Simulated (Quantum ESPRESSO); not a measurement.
# The valence band of H3CCl as photoemission sees it, part 5 of 8

Wanted: projected DOS of H3CCl, weighted into photoemission and X-ray emission spectra, at several levels of theory.

Quantum ESPRESSO 7.5; DFT, PBEsol, plane waves, ultrasoft GBRV pseudopotentials, scalar-relativistic (the session's first sound run).

So far. Step 5 (The base run: bands): At this level the gap is 5.43 eV on the path. Step 5 (The base run: bands): The path shows an indirect gap of 5.43 eV (valence top at Y, conduction bottom between Δ0 and Γ). The least direct gap is 5.48 eV.

## 6. With LDA: self-consistent run

This step: DFT, LDA, plane waves, ultrasoft GBRV pseudopotentials, scalar-relativistic (Quantum ESPRESSO 7.5).

The run is repeated with LDA on the same cell, to see how much the levels hang on the functional.

The input, scf.in:

```
&control
  calculation = 'scf'
  prefix = 'pes'
  outdir = './tmp'
  pseudo_dir = './pp'
  tprnfor = .true.
  tstress = .true.
/
&system
  ibrav = 0
  nat = 10
  ntyp = 3
  ecutwfc = 40.0
  ecutrho = 200.0
  occupations = 'smearing'
  nbnd = 38
  smearing = 'fd'
  degauss = 0.00147
/
&electrons
  conv_thr = 6e-08
  mixing_beta = 0.5
  electron_maxstep = 120
/
ATOMIC_SPECIES
Cl 35.4500 cl_lda_v1.4.uspp.F.UPF
C 12.0110 c_lda_v1.2.uspp.F.UPF
H 1.0080 h_lda_v1.4.uspp.F.UPF
CELL_PARAMETERS angstrom
 3.250369000 -2.560506000 0.000000000
 3.250369000 2.560506000 0.000000000
 0.000000000 0.000000000 7.651655000
ATOMIC_POSITIONS crystal
Cl 0.864263000 0.135737000 0.253132000
Cl 0.135737000 0.864263000 0.753132000
C 0.625140000 0.374860000 0.424152000
C 0.374860000 0.625140000 0.924152000
H 0.515832000 0.207380000 0.503435000
H 0.792620000 0.484168000 0.503435000
H 0.484168000 0.792620000 0.003435000
H 0.207380000 0.515832000 0.003435000
H 0.430208000 0.569792000 0.363546000
H 0.569792000 0.430208000 0.863546000
K_POINTS automatic
6 6 4 0 0 0
```

On the command line:

```bash
OMP_NUM_THREADS=1 mpirun -n 4 pw.x -nk 4 -in scf.in > scf.out
```

What it wrote:

```text
[banner, memory and clock lines left out]
Program PWSCF v.7.5 starts

          URL

     Message from routine setup:
     using ibrav=0 with symmetry is DISCOURAGED, use correct ibrav instead

     G-vector sticks info

     bravais-lattice index     =            0
     lattice parameter (alat)  =       7.8192  a.u.
     unit-cell volume          =     859.4892 (a.u.)^3
     number of atoms/cell      =           10
     number of atomic types    =            3
     number of electrons       =        28.00
     number of Kohn-Sham states=           38
     kinetic-energy cutoff     =      40.0000  Ry
     charge density cutoff     =     200.0000  Ry
     scf convergence threshold =      6.0E-08
     mixing beta               =       0.5000
     number of iterations used =            8  plain     mixing
     Exchange-correlation=  SLA  PZ   NOGX NOGC
                           (   1   1   0   0   0   0   0)

     celldm(1)=   7.819240  celldm(2)=   0.000000  celldm(3)=   0.000000
     celldm(4)=   0.000000  celldm(5)=   0.000000  celldm(6)=   0.000000

     crystal axes: (cart. coord. in units of alat)
               a(1) = (   0.785538  -0.618814   0.000000 )
               a(2) = (   0.785538   0.618814   0.000000 )
               a(3) = (   0.000000   0.000000   1.849225 )

     reciprocal axes: (cart. coord. in units 2 pi/alat)
               b(1) = (  0.636507 -0.807997  0.000000 )
               b(2) = (  0.636507  0.807997 -0.000000 )
               b(3) = ( -0.000000  0.000000  0.540767 )

     PseudoPot. # 1 for Cl read from file:
     ./pp/cl_lda_v1.4.uspp.F.UPF
     Pseudo is Ultrasoft + core correction, Zval =  7.0
     Generated by new atomic code, or converted to UPF format
     Using radial grid of  909 points,  6 beta functions with:
                l(1) =   0
                l(2) =   0
                l(3) =   1
                l(4) =   1
                l(5) =   2
                l(6) =   2
     Q(r) pseudized with  8 coefficients,  rinner =    1.300   1.300   1.300
                                                       1.300   1.300

     PseudoPot. # 2 for C  read from file:
     ./pp/c_lda_v1.2.uspp.F.UPF
     Pseudo is Ultrasoft + core correction, Zval =  4.0
     Generated by new atomic code, or converted to UPF format
     Using radial grid of  721 points,  4 beta functions with:
                l(1) =   0
                l(2) =   0
                l(3) =   1
                l(4) =   1
     Q(r) pseudized with  8 coefficients,  rinner =    1.100   1.100   1.100

     PseudoPot. # 3 for H  read from file:
     ./pp/h_lda_v1.4.uspp.F.UPF
     Pseudo is Ultrasoft, Zval =  1.0
     Generated by new atomic code, or converted to UPF format
     Using radial grid of  615 points,  2 beta functions with:
                l(1) =   0
                l(2) =   0
     Q(r) pseudized with  8 coefficients,  rinner =    0.700

     atomic species   valence    mass     pseudopotential
     Cl                7.00    35.45000     Cl( 1.00)
     C                 4.00    12.01100     C ( 1.00)
     H                 1.00     1.00800     H ( 1.00)

      4 Sym. Ops. (no inversion) found ( 2 have fractional translation)

   Cartesian axes

     site n.     atom                  positions (alat units)
         1        Cl     tau(   1) = (   0.7855376  -0.4508221   0.4680979  )
         2        Cl     tau(   2) = (   0.7855376   0.4508221   1.3927103  )
         3        C      tau(   3) = (   0.7855376  -0.1548768   0.7843523  )
         4        C      tau(   4) = (   0.7855376   0.1548768   1.7089647  )
         5        H      tau(   5) = (   0.5681102  -0.1908744   0.9309644  )
         6        H      tau(   6) = (   1.0029650  -0.1908744   0.9309644  )
         7        H      tau(   7) = (   1.0029650   0.1908744   0.0063521  )
         8        H      tau(   8) = (   0.5681102   0.1908744   0.0063521  )
         9        H      tau(   9) = (   0.7855376   0.0863765   0.6722782  )
        10        H      tau(  10) = (   0.7855376  -0.0863765   1.5968906  )

     number of k points=    39  Fermi-Dirac smearing, width (Ry)=  0.0015
                       cart. coord. in units 2pi/alat
        k(    1) = (   0.0000000   0.0000000   0.0000000), wk =   0.0138889
        k(    2) = (   0.0000000   0.0000000   0.1351918), wk =   0.0277778
        k(    3) = (   0.0000000   0.0000000  -0.2703836), wk =   0.0138889
        k(    4) = (   0.1060845   0.1346662   0.0000000), wk =   0.0555556
        k(    5) = (   0.1060845   0.1346662   0.1351918), wk =   0.1111111
        k(    6) = (   0.1060845   0.1346662  -0.2703836), wk =   0.0555556
        k(    7) = (   0.2121689   0.2693324   0.0000000), wk =   0.0555556
        k(    8) = (   0.2121689   0.2693324   0.1351918), wk =   0.1111111
        k(    9) = (   0.2121689   0.2693324  -0.2703836), wk =   0.0555556
        k(   10) = (  -0.3182534  -0.4039986   0.0000000), wk =   0.0277778
        k(   11) = (  -0.3182534  -0.4039986   0.1351918), wk =   0.0555556
        k(   12) = (  -0.3182534  -0.4039986  -0.2703836), wk =   0.0277778
        k(   13) = (   0.2121689   0.0000000   0.0000000), wk =   0.0277778
        k(   14) = (   0.2121689   0.0000000   0.1351918), wk =   0.0555556
        k(   15) = (   0.2121689   0.0000000  -0.2703836), wk =   0.0277778
        k(   16) = (   0.3182534   0.1346662   0.0000000), wk =   0.0555556
[...]
k(   32) = (  -0.1060845  -0.6733311   0.1351918), wk =   0.1111111
        k(   33) = (  -0.1060845  -0.6733311  -0.2703836), wk =   0.0555556
        k(   34) = (  -0.0000000  -0.5386649   0.0000000), wk =   0.0277778
        k(   35) = (  -0.0000000  -0.5386649   0.1351918), wk =   0.0555556
        k(   36) = (  -0.0000000  -0.5386649  -0.2703836), wk =   0.0277778
        k(   37) = (  -0.6365068   0.0000000   0.0000000), wk =   0.0138889
        k(   38) = (  -0.6365068   0.0000000   0.1351918), wk =   0.0277778
        k(   39) = (  -0.6365068   0.0000000  -0.2703836), wk =   0.0138889

     Dense  grid:    41035 G-vectors     FFT dimensions: (  36,  36,  72)

     Smooth grid:    29353 G-vectors     FFT dimensions: (  32,  32,  60)

     Initial potential from superposition of free atoms

     starting charge      27.9999, renormalised to      28.0000

     negative rho (up, down):  2.973E-02 0.000E+00
     Starting wfcs are   22 randomized atomic wfcs +   16 random wfcs

     per-process dynamical memory:    56.2 Mb

     Self-consistent Calculation

     iteration #  1     ecut=    40.00 Ry     beta= 0.50
     Davidson diagonalization with overlap
[...]
k = 0.0000 0.0000 0.1352 (  3667 PWs)   bands (ev):

   -15.9938 -15.8620 -11.1207 -10.8317  -5.3729  -5.3437  -4.9167  -4.8461
    -4.7912  -4.6189  -2.0171  -1.8111  -1.7420  -1.5025   4.2541   4.2854
     5.7130   6.3366   7.7661   8.1819   8.1935   8.6123   9.0355   9.6468
    10.3512  10.3802  10.4670  11.3240  11.9158  12.0361  12.6155  13.5325
    14.4585  14.5645  14.9396  15.0149  15.4051  15.8271

          k = 0.0000 0.0000-0.2704 (  3626 PWs)   bands (ev):

   -15.9294 -15.9294 -10.9750 -10.9750  -5.4073  -5.4073  -4.8821  -4.8821
    -4.6437  -4.6437  -1.9165  -1.9165  -1.6236  -1.6236   4.0735   4.0735
     6.2059   6.2059   7.8998   7.8998   8.5981   8.5981   9.7382   9.7382
    10.0556  10.0556  11.0267  11.0267  11.9054  11.9054  12.6379  12.6379
    13.8483  13.8483  14.8024  14.8024  16.0828  16.0829

          k = 0.1061 0.1347 0.0000 (  3674 PWs)   bands (ev):

   -15.9822 -15.8187 -11.1639 -10.8176  -5.6441  -5.1354  -5.0157  -4.9650
    -4.8176  -4.6447  -1.9351  -1.8104  -1.6815  -1.5022   4.0925   5.2387
     5.3514   6.2292   7.2950   7.7702   8.6382   8.7233   8.7710   9.2075
    10.0775  10.6970  11.1484  11.5292  11.6949  12.0125  13.2922  14.0036
    14.3734  14.5495  15.0000  15.5652  15.9725  16.1581

          k = 0.1061 0.1347 0.1352 (  3662 PWs)   bands (ev):

[...]
14.2585  14.6570  14.9991  15.4945  15.7366  16.3456

          k = 0.1061 0.1347-0.2704 (  3656 PWs)   bands (ev):

[...]
14.4656  14.4656  14.8787  14.8787  16.2970  16.2970

          k = 0.2122 0.2693 0.0000 (  3685 PWs)   bands (ev):

[...]
13.9723  14.2998  15.6178  15.9219  16.3260  16.9079

          k = 0.2122 0.2693 0.1352 (  3663 PWs)   bands (ev):

[...]
14.2527  14.7638  15.3727  15.7355  16.1469  16.4893

          k = 0.2122 0.2693-0.2704 (  3662 PWs)   bands (ev):

[...]
14.7717  14.7717  15.4746  15.4746  15.8686  15.8686

          k =-0.3183-0.4040 0.0000 (  3674 PWs)   bands (ev):

[...]
14.2658  14.5996  15.4740  15.6561  16.3103  17.0318

          k =-0.3183-0.4040 0.1352 (  3682 PWs)   bands (ev):

[...]
14.3787  14.5960  15.3071  15.7489  15.9390  16.4631

          k =-0.3183-0.4040-0.2704 (  3668 PWs)   bands (ev):

[...]
14.6191  14.6191  14.9480  14.9480  16.0296  16.0296

          k = 0.2122 0.0000 0.0000 (  3663 PWs)   bands (ev):

[...]
14.4236  14.5479  14.9940  15.8572  16.4622  16.7289

          k = 0.2122 0.0000 0.1352 (  3672 PWs)   bands (ev):

[...]
14.4951  14.6763  15.0850  15.5118  15.8466  16.0864

          k = 0.2122 0.0000-0.2704 (  3648 PWs)   bands (ev):

[...]
14.5530  14.5530  15.2182  15.2182  15.7422  15.7422

          k = 0.3183 0.1347 0.0000 (  3673 PWs)   bands (ev):

[...]
14.5380  14.6646  15.3797  16.0505  16.2770  16.5859

          k = 0.3183 0.1347 0.1352 (  3667 PWs)   bands (ev):

[...]
k = 0.3183 0.1347-0.2704 (  3660 PWs)   bands (ev):

[...]
k =-0.2122-0.5387 0.0000 (  3676 PWs)   bands (ev):

[...]
k =-0.2122-0.5387 0.1352 (  3674 PWs)   bands (ev):

[...]
k =-0.2122-0.5387-0.2704 (  3656 PWs)   bands (ev):

[...]
k =-0.1061-0.4040 0.0000 (  3678 PWs)   bands (ev):

[...]
k =-0.1061-0.4040 0.1352 (  3674 PWs)   bands (ev):

[...]
k =-0.1061-0.4040-0.2704 (  3684 PWs)   bands (ev):

[...]
k = 0.0000-0.2693 0.0000 (  3660 PWs)   bands (ev):

[...]
k = 0.0000-0.2693 0.1352 (  3668 PWs)   bands (ev):

[...]
k = 0.0000-0.2693-0.2704 (  3690 PWs)   bands (ev):

[...]
k = 0.4243 0.0000 0.0000 (  3678 PWs)   bands (ev):

[...]
k = 0.4243 0.0000 0.1352 (  3670 PWs)   bands (ev):

[...]
k = 0.4243 0.0000-0.2704 (  3684 PWs)   bands (ev):

[...]
k =-0.1061-0.6733 0.0000 (  3690 PWs)   bands (ev):

[...]
k =-0.1061-0.6733 0.1352 (  3676 PWs)   bands (ev):

[...]
k =-0.1061-0.6733-0.2704 (  3682 PWs)   bands (ev):

[...]
k =-0.0000-0.5387 0.0000 (  3666 PWs)   bands (ev):

[...]
k =-0.0000-0.5387 0.1352 (  3682 PWs)   bands (ev):

[...]
14.2290  14.9258  15.0626  15.6153  15.6652  16.5939

          k =-0.0000-0.5387-0.2704 (  3688 PWs)   bands (ev):

[...]
14.6893  14.6893  15.3808  15.3808  15.4945  15.4945

          k =-0.6365 0.0000 0.0000 (  3670 PWs)   bands (ev):

[...]
14.3829  14.5801  15.2642  15.4160  15.7610  16.0331

          k =-0.6365 0.0000 0.1352 (  3696 PWs)   bands (ev):

   -15.7936 -15.7310 -10.9512 -10.9101  -5.9162  -5.5589  -5.3819  -5.2961
    -4.8574  -4.8227  -2.3055  -2.2141  -1.8487  -1.5299   4.5242   4.6271
     6.7269   7.1989   7.3340   7.5728   7.8487   8.6918   9.7687  10.3308
    10.5543  10.5737  12.9576  12.9894  13.0558  13.3775  13.5383  13.7617
    14.4733  14.7976  15.2956  15.3172  15.5533  15.7895

          k =-0.6365 0.0000-0.2704 (  3692 PWs)   bands (ev):

   -15.7626 -15.7626 -10.9299 -10.9299  -5.7509  -5.7509  -5.3814  -5.3814
    -4.7913  -4.7913  -2.0805  -2.0805  -1.8626  -1.8626   4.3816   4.3816
     7.2514   7.2514   7.3818   7.3818   8.9321   8.9321   9.5503   9.5503
    10.1165  10.1165  13.2464  13.2464  13.3483  13.3483  13.5395  13.5395
    14.8093  14.8093  15.1436  15.1436  15.4247  15.4247

     the Fermi energy is     0.5061 ev

!    total energy              =     -96.65264671 Ry
     estimated scf accuracy    <          1.2E-09 Ry
     smearing contrib. (-TS)   =       0.00000000 Ry
     internal energy E=F+TS    =     -96.65264671 Ry

     The total energy is F=E-TS. E is the sum of the following terms:
     one-electron contribution =     -35.38694778 Ry
     hartree contribution      =      25.93051055 Ry
     xc contribution           =     -29.92100467 Ry
     ewald contribution        =     -57.27520481 Ry

     convergence has been achieved in   8 iterations

     negative rho (up, down):  2.877E-02 0.000E+00

     Forces acting on atoms (cartesian axes, Ry/au):

     atom    1 type  1   force =    -0.00000000    0.00549212    0.00563442
     atom    2 type  1   force =     0.00000000   -0.00549212    0.00563442
     atom    3 type  2   force =     0.00000000   -0.00747894   -0.01641496
     atom    4 type  2   force =    -0.00000000    0.00747894   -0.01641496
     atom    5 type  3   force =    -0.01065937   -0.00063592    0.00567028
     atom    6 type  3   force =     0.01065937   -0.00063592    0.00567028
     atom    7 type  3   force =     0.01065937    0.00063592    0.00567028
     atom    8 type  3   force =    -0.01065937    0.00063592    0.00567028
     atom    9 type  3   force =    -0.00000000    0.00364489   -0.00056002
     atom   10 type  3   force =     0.00000000   -0.00364489   -0.00056002

     Total force =     0.037236     Total SCF correction =     0.000011

     Computing stress (Cartesian axis) and pressure

     negative rho (up, down):  2.877E-02 0.000E+00
          total   stress  (Ry/bohr**3)                   (kbar)     P=      -12.08
  -0.00002003   0.00000000   0.00000000           -2.95        0.00        0.00
   0.00000000  -0.00011751   0.00000000            0.00      -17.29        0.00
   0.00000000   0.00000000  -0.00010882            0.00        0.00      -16.01

     XML data file, charge density, pseudopotentials, collected wavefunctions

                                        0.00s GPU  (     402 calls)
```

The job ended after 19 s (4 MPI ranks of Arm Neoverse V1, shared host).

Numbers from this step:

```yaml
free_energy: -1315.0263 eV
fermi_energy: 0.5061 eV
pressure: -1.208 GPa
gap_on_the_k_mesh: 5.215 eV
```

At this level the gap is 5.21 eV on the k-mesh of the self-consistent run, which can miss the band edges.

(Continued in part 6 of 8.)

[Logs are printed without paths, hosts, clocks, repeated set-up lines and the standing remarks that a program may print on its own settings, such as how far it seeks lower states.]

[Hosts, paths, dates, database ids (printed as entryN), source tags and the programs' standing remarks are cut or masked in the printed files.]

[Maps of the electrostatic potential energy from the unnamed code leave out the sawtooth potential of an applied field or a dipole correction, so their vacuum need not be flat; work functions include it.]

[Peak lists hold at most the 14 tallest peaks of each spectrum; further lines can be left out.]
